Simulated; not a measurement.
# 1T-BiSCl monolayer in a perpendicular field, part 2 of 4

Wanted: the out-of-plane response of the 1T-BiSCl monolayer. A positive field points along +c.

Plane-wave DFT, PBEsol-D3(BJ), built-in PAW (the session's first sound run).

So far. Step 2 (Relaxation): The lattice constant a goes from 4.080 to 3.951 Å.

## Step 3: Atoms held, field 0

A sawtooth potential applies the field, turning back in the middle of the vacuum. With the dipole correction the typed value is the field outside the slab. The induced dipole is small, so the SCF threshold is tight.

The cell differs from the one that the last finished run ended in (c 36.609 → 21.218 Å).

The input, input.yaml:

```yaml
crystal:
  lattice:
    - [3.951384507, 0.0, 0.0]
    - [-1.9756922535, 3.4219993631, 0.0]
    - [0.0, 0.0, 21.2178299993]
  atoms:
    - { symbol: Cl, position: [0.6666666667, 0.3333333333, 0.4241715576] }
    - { symbol: Bi, position: [0.0, 0.0, 0.5074037964] }
    - { symbol: S, position: [0.3333333333, 0.6666666667, 0.5758284424] }
kpoints:
  mp_grid: { grid: [12, 12, 1] }
  band_path:
    path: [[0, 0, 0], [0.5, 0, 0], [0.33333333, 0.33333333, 0], [0, 0, 0]]
    npoints: 16
hamiltonian:
  xc: pbesol
  dispersion: d3bj
scf:
  occupations: { method: fermi_dirac, width: 0.05 }
  convergence: { dr2_threshold: 1.0e-10 }
efield:
  axis: 3
  dipole_correction: true
  ramp_position: 0.97
  ramp_width: 0.06
  amplitude: 0
output:
  dos: { projected: true, e_range: [-6, 5] }
  bader: true
  write_potential: true
  write_density: true
  volumetric_format: npy
  elf: true
```

The run is started by

```console
> dft run input.yaml --threads 2 --pin off --max-ram 3072MiB --backend cpu --events-out ev --progress --plain --runs-dir out
```

Numbers of over 12 decimals in the logs are rounded to 6 here.

Log:

```text
[...]
Crystal: 3 atoms, lattice volume = 286.900 Å³
Basis set: ecut = 420 eV, 5687 PW (Γ)
Bands: 18, of which v1, the nominal top of the filled ones, is band 14 counted from 1 (13 counted from 0)
Symmetry: 6 space group operations
[...]
k-points: 19 of 144 (time reversal used)
[...]
SCF iter   1: F=—  HF=-14190.099438 eV  |F-HF|=—  |Δ(HF+E_count)|=         —  Δρ=2.40e-3  dr2=3.97e-2  ethr=1.77e-3  p=0.044 e·Å  D=2.80e-2 V/Å  ΔV_dip=-0.59 eV  dr2_dipole=3.05e-3  V_vac-E_F(+/−)=5.49/6.08 eV  ⟨swp⟩=9.2  Hψ=2234  notcnv=0
efield: sawtooth ramp at fractional position 0.9700 (set: `efield.ramp_position`, or a place that a band, a saddle search or an elastic batch's reference lends), width 0.0600; the density the first Hamiltonian is built on has a dipole p = 0.044 e·Å; the dipole correction subtracts the counter field D = 2.80e-2 V/Å, which shifts the + side's vacuum level by -0.59 eV against the − side's; the planar-averaged density in the ramp window peaks in size at 6.4e-6 e/Å³
[...]
SCF iter   2: F=—  HF=-14190.092392 eV  |F-HF|=—  |Δ(HF+E_count)|=   7.05e-3  Δρ=1.14e-3  dr2=1.12e-2  ethr=1.42e-4  p=0.016 e·Å  D=1.00e-2 V/Å  ΔV_dip=-0.21 eV  dr2_dipole=1.57e-3  V_vac-E_F(+/−)=5.64/5.85 eV  ⟨swp⟩=2.8  Hψ=702  notcnv=0
[...]
SCF iter  10: F=-14190.091633 eV  HF=-14190.091633 eV  |F-HF|=7.28e-12  |Δ(HF+E_count)|=  1.07e-10  Δρ=4.54e-8  dr2=8.29e-12  ethr=1.00e-12  p=0.017 e·Å  D=1.10e-2 V/Å  ΔV_dip=-0.23 eV  dr2_dipole=6.12e-13  V_vac-E_F(+/−)=5.66/5.89 eV  ⟨swp⟩=4.3  Hψ=955  notcnv=0
SCF 1 converged in 10 iterations: F = -14190.091633 eV  dr2 = 8.29e-12
[...]
NSCF: frozen V_eff on 49 k-points
efield: sawtooth ramp at fractional position 0.9700 (kept from the solve that this one continues, or follows in the run), width 0.0600; the density the first Hamiltonian is built on has a dipole p = 0.017 e·Å; the dipole correction subtracts the counter field D = 1.10e-2 V/Å, which shifts the + side's vacuum level by -0.23 eV against the − side's; the planar-averaged density in the ramp window peaks in size at 1.9e-6 e/Å³
[...]
SCF converged after 10 iterations
Free energy (F): -14190.091633 eV
[...]
Internal energy: -14190.091633 eV  (E = F + TS)
E sigma→0 (E₀):  -14190.091633 eV
Fermi energy:    -2.324311 eV
Dipole field:    D = 0.010966 V/Å  (p = 0.017387 e·Å, saw-weighted, corrected)
Work function:   Φ+ = 5.6565 eV   Φ− = 5.8892 eV
Levels:          The Fermi level and band energies are counted from a zero that moves with the ramp; work functions are not
[...]
--- Band table (eV; the first three rows and the last of 19) ---
  k-point 0: bands = [... 10 lower, -5.1730, -4.2560, -4.2560, -3.6509, -1.4796, 0.0851, 0.0851, 2.9430]
  k-point 1: bands = [... 10 lower, -5.2189, -4.5731, -4.2943, -3.4455, -1.1733, -0.0005, 0.1966, 3.0490]
  k-point 2: bands = [... 10 lower, -5.4526, -4.7913, -4.3843, -3.3318, -0.7490, 0.1499, 0.4618, 3.2550]
  k-point 18: bands = [... 10 lower, -6.7543, -5.0387, -4.6660, -3.6454, 0.4165, 0.9177, 1.4989, 4.6527]
--- Bader charges: 3 sites ---
  site symbol  charge [e]  shift [e]
     0     Cl     -0.5869     0.0000
     1     Bi      1.3475     0.0003
     2      S     -0.7607     0.0003
  estimated error of the sums over rays = 2.7e-4 e
```

It took 17 s on 2 threads of Arm Neoverse V2, shared host; peak memory 0.49 GiB; 33 s of CPU time.

This step gave:

| Item | Value |
| --- | --- |
| dipole along the normal | 0.01739 e·Å |
| gap along the path | 1.820 eV |
| smallest direct gap along the path | 2.171 eV |
| step between the vacuum levels | -0.2327 eV |
| ionisation energy, upper face | 6.632 eV |
| electron affinity, upper face | 4.812 eV |
| ionisation energy, lower face | 6.865 eV |
| gap, the smaller of path and mesh | 1.820 eV |

Running mean over a fixed 2.5 Å (it still follows the layers) of the planar mean; the ramp of the sawtooth is left out. The electron's electrostatic potential energy less the Fermi level by z:

z (Å), electron's electrostatic potential energy less the Fermi level (eV) and a bar from the least value:
```
      3.0       5.89 ##############################
      3.5       5.89 ##############################
      4.0       5.89 ##############################
      4.5       5.89 ##############################
      5.0       5.89 ##############################
      5.5       5.89 ##############################
      6.0       5.88 ##############################
      6.5       5.83 ##############################
      7.0       5.56 #############################
      7.5       4.41 ###########################
      8.0       2.51 #######################
      8.5       0.85 ###################
      9.0      -1.04 ###############
      9.5      -4.34 ########
     10.0      -6.89 ##
     10.5      -7.46 #
     11.0      -7.94 
     11.5      -7.73 
     12.0      -4.88 #######
     12.5      -1.37 ##############
     13.0       1.05 ####################
     13.5       3.15 ########################
     14.0       4.82 ############################
     14.5       5.48 #############################
     15.0       5.62 #############################
     15.5       5.65 #############################
     16.0       5.65 #############################
     16.5       5.66 #############################
     17.0       5.66 #############################
     17.5       5.66 #############################
     18.0       5.66 #############################
```

The density of states has structure finer than the step of the table below, so its rows give means over 0.25 eV, whole bins alone (the curve runs from -6 to 2.82 eV). Peaks (eV: height): -5.040: 6.82, -3.790: 6.45, -2.720: 10.6, -2.470: 12.8, -2.310: 26.2, -1.010: 8.99, 2.740: 4.92.

Table of density of states by energy, zero at the Fermi level of the run, which the smearing sets inside the gap; means over each step:

| energy (eV) | density of states (states/eV a cell) |
| --- | --- |
| -5.50 | 0 |
| -5.25 | 1.42 |
| -5.00 | 2.81 |
| -4.75 | 1.61 |
| -4.50 | 2.37 |
| -4.25 | 2.35 |
| -4.00 | 3.28 |
| -3.75 | 4.27 |
| -3.50 | 2.41 |
| -3.25 | 1.94 |
| -3.00 | 1.61 |
| -2.75 | 2.90 |
| -2.50 | 4.87 |
| -2.25 | 6.91 |
| -2.00 | 1.01 |
| -1.75 | 0.702 |
| -1.50 | 1.99 |
| -1.25 | 3.05 |
| -1.00 | 2.25 |
| -0.75 | 0 |
| -0.50 | 0 |
| -0.25 | 0 |
| 0.00 | 0 |
| 0.25 | 0 |
| 0.50 | 0 |
| 0.75 | 0.00216 |
| 1.00 | 0.138 |
| 1.25 | 0.252 |
| 1.50 | 0.410 |
| 1.75 | 1.71 |
| 2.00 | 1.97 |
| 2.25 | 1.81 |
| 2.50 | 2.62 |

Projected DOS per atom over height of the atomic layer and energy from the Fermi level. Layers: Cl Bi S from below.

Ten even steps from '_' (0.00 states/eV) to '@' (2.86 states/eV), each cell a mean:
```
__++::
__--..
__==..
______
______
______
______
______
______
..__--
::..++
____..
**__@@
##__%%
--____
++....
##--::
==::..
--::..
::::::
______
______
```
Columns: height of the atomic layer (Å) from 9 to 12.2 (not evenly spaced); rows upwards: energy from the Fermi level (eV) from -5.96 to 2.77.

Electronic bands along the path, in eV, zero at the Fermi level of the run, which the smearing sets inside the gap:

| point | band 11 | band 12 | band 13 | band 14 | band 15 | band 16 | band 17 | band 18 |
| --- | --- | --- | --- | --- | --- | --- | --- | --- |
| Γ | -2.85 | -1.93 | -1.93 | -1.33 | 0.84 | 2.41 | 2.41 | 5.27 |
| halfway | -3.39 | -2.47 | -2.16 | -1.17 | 1.71 | 3.03 | 3.06 | 5.66 |
| M | -3.84 | -2.43 | -2.33 | -1.79 | 1.80 | 3.37 | 3.53 | 5.23 |
| halfway | -3.94 | -2.64 | -2.36 | -1.45 | 2.50 | 3.06 | 3.66 | 5.79 |
| K | -4.43 | -2.71 | -2.34 | -1.32 | 2.74 | 3.24 | 3.82 | 6.98 |
| halfway | -3.26 | -2.58 | -2.33 | -1.07 | 2.36 | 2.55 | 3.28 | 5.84 |
| Γ | -2.85 | -1.93 | -1.93 | -1.33 | 0.84 | 2.41 | 2.41 | 5.27 |

The electronic bands as a text plot (rows in eV, shown from -5.3 to 5.2 only):

```
    5.0 |                    +
    4.6 |
    4.1 |
    3.7 |               ++++++++++++++++++++++++
    3.3 |          ++++++++++++++++++++++++++++ +++++++++
    2.8 |    +++++++                ++++++++++++++++     ++++
    2.4 |+++++++                  ++               ++++++++++++++
    1.9 |           ++++++++++++++                     +++
    1.5 |    +++++++                                      +++
    1.1 |++++                                                ++++
    0.6 |
    0.2 |
   -0.3 |
   -0.7 |
   -1.1 |************                ****************************
   -1.6 |            ****************
   -2.0 |*************                                   ********
   -2.5 |   *************************************************
   -2.9 |*******                     ***************   **********
   -3.3 |  **********                            ******   *****
   -3.8 |      **   ****************           **      ***
   -4.2 |        ***           **** ***********    ****
   -4.7 |           **             *****************
   -5.1 |             **************************
         Γ                   M           K                      Γ
```

Electrostatic potential energy in the ca plane at fractional y = 0.000, with atoms of Bi within 0.2 Å of it. With pseudopotentials it is smooth inside the atoms' cores, unlike the true potential.

Values in eV, 6 rows by 16 columns, each cell a mean:
```
  3   3   3   4   4   3   3  -2 -33 -36  -4   2   3   3   3   3
  3   3   3   4   4   3   3   0 -10 -12  -1   2   3   3   3   3
  3   3   3   4   4   3   2   0   0  -1  -1   2   3   3   3   3
  3   3   3   4   4   3   2   0  -2  -2  -1   2   3   3   3   3
  3   3   3   4   4   3   3   0 -18 -20  -1   3   3   3   3   3
  3   3   3   4   4   3   3  -3 -36 -39  -5   2   3   3   3   3
```
Columns run along c (16.0 Å, from fractional 0.09 to 0.84 of the cell; values clipped at the 3rd and 97th percentile), rows up along a (4.0 Å). Atoms in or near the plane, at fractional coordinates: Bi at (0.51, 0.00).

ELF in the ca plane at fractional y = 0.000, with atoms of Bi within 0.2 Å of it. It is the smooth field of the valence electrons, not physical close to the nuclei.

Ten even steps from '0' (0.00) to '9' (0.77), each cell a mean:
```
00000000000000000000146311442100000000000000
00000000000000000001125655532210000000000000
00000000000000001244322444345543100000000000
00000000000000013688852122468886410000000000
00000000000000014799973112589997521000000000
00000000000000014689963112579987420000000000
00000000000000002467632233356765210000000000
00000000000000000122123555433321000000000000
00000000000000000000135533542100000000000000
00000000000000000000256322452100000000000000
```
Columns run along c (16.0 Å, from fractional 0.09 to 0.84 of the cell), rows up along a (4.0 Å). Atoms in or near the plane, at fractional coordinates: Bi at (0.51, 0.00).

Valence density in the ca plane at fractional y = 0.000, with atoms of Bi within 0.2 Å of it. It is the smooth field of the valence electrons, not physical close to the nuclei.

Ten steps, logarithmic in the rise over the least value, from '0' (0.0 e/Å³) to '9' (7.3 e/Å³), each cell a mean:
```
00000000000000000000136899852100000000000000
00000000000000000001124677532100000000000000
00000000000000000011222344332210000000000000
00000000000000000122222222233221000000000000
00000000000000000123322111233321000000000000
00000000000000000123322112233321000000000000
00000000000000000112222233322211000000000000
00000000000000000001123565432110000000000000
00000000000000000000135798742100000000000000
00000000000000000000136899852100000000000000
```
Columns run along c (16.0 Å, from fractional 0.09 to 0.84 of the cell), rows up along a (4.0 Å). Atoms in or near the plane, at fractional coordinates: Bi at (0.51, 0.00).

The gap is 1.82 eV, with the valence edge 6.63 eV and the conduction edge 4.81 eV under the upper vacuum level. Spin-orbit coupling, left out in this run, matters for the bands of elements this heavy.

## Step 4: Single point, field 0.05 V/Å

Changes to input.yaml since step 3:

```diff
@@ -25,6 +25,4 @@
   ramp_width: 0.06
-  amplitude: 0
+  amplitude: 0.05
 output:
-  dos: { projected: true, e_range: [-6, 5] }
-  bader: true
   write_potential: true
@@ -32,2 +30 @@
   volumetric_format: npy
-  elf: true
```

Log:

```text
[...]
Crystal: 3 atoms, lattice volume = 286.900 Å³
Basis set: ecut = 420 eV, 5687 PW (Γ)
Bands: 18, of which v1, the nominal top of the filled ones, is band 14 counted from 1 (13 counted from 0)
Symmetry: 6 space group operations
[...]
k-points: 19 of 144 (time reversal used)
[...]
--- Band table (eV; the first three rows and the last of 19) ---
  k-point 0: bands = [... 10 lower, -5.1757, -4.2480, -4.2480, -3.6386, -1.4759, 0.0910, 0.0910, 3.0016]
  k-point 1: bands = [... 10 lower, -5.2209, -4.5648, -4.2869, -3.4356, -1.1691, 0.0054, 0.2024, 3.1321]
  k-point 2: bands = [... 10 lower, -5.4534, -4.7852, -4.3783, -3.3239, -0.7439, 0.1559, 0.4677, 3.3389]
  k-point 18: bands = [... 10 lower, -6.7531, -5.0388, -4.6594, -3.6414, 0.4231, 0.9239, 1.5045, 4.6704]
[key lines of the parts left out:]
SCF converged after 12 iterations
Free energy (F): -14190.092942 eV
Fermi energy:    -2.318629 eV
Dipole field:    D = 0.022068 V/Å  (p = 0.034990 e·Å, saw-weighted, corrected)
```

The job ended after 9.7 s (2 threads; peak memory 0.48 GiB).

The dipole is 0.0350 e·Å, 0.0176 e·Å from its value without field, and the gap 1.816 eV.

## Step 5: Single point, field -0.05 V/Å

Changes to input.yaml since step 4:

```diff
@@ -25,3 +25,3 @@
   ramp_width: 0.06
-  amplitude: 0.05
+  amplitude: -0.05
 output:
```

Log:

```text
[...]
Crystal: 3 atoms, lattice volume = 286.900 Å³
Basis set: ecut = 420 eV, 5687 PW (Γ)
Bands: 18, of which v1, the nominal top of the filled ones, is band 14 counted from 1 (13 counted from 0)
Symmetry: 6 space group operations
[...]
k-points: 19 of 144 (time reversal used)
[...]
--- Band table (eV; the first three rows and the last of 19) ---
  k-point 0: bands = [... 10 lower, -5.1705, -4.2641, -4.2641, -3.6633, -1.4835, 0.0791, 0.0791, 2.8170]
  k-point 1: bands = [... 10 lower, -5.2170, -4.5816, -4.3018, -3.4556, -1.1777, -0.0065, 0.1906, 2.9161]
  k-point 2: bands = [... 10 lower, -5.4520, -4.7975, -4.3905, -3.3399, -0.7542, 0.1437, 0.4558, 3.1383]
  k-point 18: bands = [... 10 lower, -6.7558, -5.0387, -4.6727, -3.6495, 0.4097, 0.9113, 1.4932, 4.6335]
[key lines of the parts left out:]
SCF converged after 12 iterations
Free energy (F): -14190.091204 eV
Fermi energy:    -2.330153 eV
Dipole field:    D = -0.000141 V/Å  (p = -0.000223 e·Å, saw-weighted, corrected)
```

It took 9.5 s on 2 threads; peak memory 0.47 GiB; 19 s of CPU time.

The dipole is -2.2e-4 e·Å, -0.0176 e·Å from its value without field, and the gap 1.824 eV.

## Step 6: Single point, field 0.1 V/Å

Changes to input.yaml since step 5:

```diff
@@ -25,3 +25,3 @@
   ramp_width: 0.06
-  amplitude: -0.05
+  amplitude: 0.1
 output:
```

Log:

```text
[...]
Crystal: 3 atoms, lattice volume = 286.900 Å³
Basis set: ecut = 420 eV, 5687 PW (Γ)
Bands: 18, of which v1, the nominal top of the filled ones, is band 14 counted from 1 (13 counted from 0)
Symmetry: 6 space group operations
[...]
k-points: 19 of 144 (time reversal used)
[...]
--- Band table (eV; the first three rows and the last of 19) ---
  k-point 0: bands = [... 10 lower, -5.1787, -4.2401, -4.2401, -3.6265, -1.4724, 0.0966, 0.0966, 2.9017]
  k-point 1: bands = [... 10 lower, -5.2232, -4.5566, -4.2796, -3.4258, -1.1650, 0.0111, 0.2081, 3.0100]
  k-point 2: bands = [... 10 lower, -5.4545, -4.7792, -4.3724, -3.3161, -0.7391, 0.1616, 0.4733, 3.2571]
  k-point 18: bands = [... 10 lower, -6.7521, -5.0391, -4.6529, -3.6376, 0.4294, 0.9299, 1.5099, 4.6867]
[key lines of the parts left out:]
SCF converged after 12 iterations
Free energy (F): -14190.095132 eV
Fermi energy:    -2.313110 eV
Dipole field:    D = 0.033169 V/Å  (p = 0.052589 e·Å, saw-weighted, corrected)
```

It took 9.5 s on 2 threads; peak memory 0.47 GiB.

The dipole is 0.0526 e·Å, 0.0352 e·Å from its value without field, and the gap 1.812 eV.

## Step 7: Atoms held, field 0.2 V/Å

Changes to input.yaml since step 6:

```diff
@@ -25,3 +25,3 @@
   ramp_width: 0.06
-  amplitude: 0.1
+  amplitude: 0.2
 output:
```

Log:

```text
[...]
Crystal: 3 atoms, lattice volume = 286.900 Å³
Basis set: ecut = 420 eV, 5687 PW (Γ)
Bands: 18, of which v1, the nominal top of the filled ones, is band 14 counted from 1 (13 counted from 0)
Symmetry: 6 space group operations
[...]
k-points: 19 of 144 (time reversal used)
[...]
--- Band table (eV; the first three rows and the last of 19) ---
  k-point 0: bands = [... 10 lower, -5.1852, -4.2249, -4.2249, -3.6028, -1.4659, 0.1075, 0.1075, 2.5938]
  k-point 1: bands = [... 10 lower, -5.2284, -4.5407, -4.2656, -3.4068, -1.1575, 0.0217, 0.2189, 2.6916]
  k-point 2: bands = [... 10 lower, -5.4574, -4.7677, -4.3609, -3.3010, -0.7301, 0.1723, 0.4842, 2.9504]
  k-point 18: bands = [... 10 lower, -6.7506, -5.0403, -4.6404, -3.6305, 0.4416, 0.9412, 1.5202, 4.7146]
[key lines of the parts left out:]
SCF converged after 12 iterations
Free energy (F): -14190.102150 eV
Fermi energy:    -2.302562 eV
Dipole field:    D = 0.055355 V/Å  (p = 0.087767 e·Å, saw-weighted, corrected)
```

Wall time 9.6 s (2 threads); peak memory 0.47 GiB; 19 s of CPU time.

The dipole is 0.0878 e·Å, 0.0704 e·Å from its value without field, and the gap 1.804 eV.

## Step 8: Atoms held, field 0.3 V/Å

Changes to input.yaml since step 7:

```diff
@@ -25,4 +25,6 @@
   ramp_width: 0.06
-  amplitude: 0.2
+  amplitude: 0.3
 output:
+  dos: { projected: true, e_range: [-6, 5] }
+  bader: true
   write_potential: true
@@ -30 +32,2 @@
   volumetric_format: npy
+  elf: true
```

Log:

```text
[...]
Crystal: 3 atoms, lattice volume = 286.900 Å³
Basis set: ecut = 420 eV, 5687 PW (Γ)
Bands: 18, of which v1, the nominal top of the filled ones, is band 14 counted from 1 (13 counted from 0)
Symmetry: 6 space group operations
[...]
k-points: 19 of 144 (time reversal used)
[...]
k-point 2: bands = [... 10 lower, -5.4611, -4.7569, -4.3501, -3.2865, -0.7218, 0.1820, 0.4943, 2.5737]
  k-point 18: bands = [... 10 lower, -6.7500, -5.0420, -4.6285, -3.6240, 0.4530, 0.9517, 1.5298, 4.7357]
--- Bader charges: 3 sites ---
  site symbol  charge [e]  shift [e]
     0     Cl     -0.6008     0.0000
     1     Bi      1.3419     0.0003
     2      S     -0.7411     0.0003
  estimated error of the sums over rays = 2.8e-4 e
[key lines of the parts left out:]
SCF converged after 12 iterations
Free energy (F): -14190.112685 eV
Fermi energy:    -2.292672 eV
Dipole field:    D = 0.077534 V/Å  (p = 0.122930 e·Å, saw-weighted, corrected)
```

It took 17 s on 2 threads; peak memory 0.47 GiB; 34 s of CPU time.

The dipole is 0.123 e·Å, 0.106 e·Å from its value without field, and the gap 1.796 eV.

(Part 2 of 4 ends here.)

[Logs are printed without paths, hosts, clocks, repeated set-up lines and the standing remarks that a program may print on its own settings, such as how far it seeks lower states.]

[Hosts, paths, dates, database ids (printed as entryN), source tags and the programs' standing remarks are cut or masked in the printed files.]

[Maps of the electrostatic potential energy from the program leave out the sawtooth potential of an applied field or a dipole correction, so their vacuum need not be flat; planar profiles and work functions include it.]
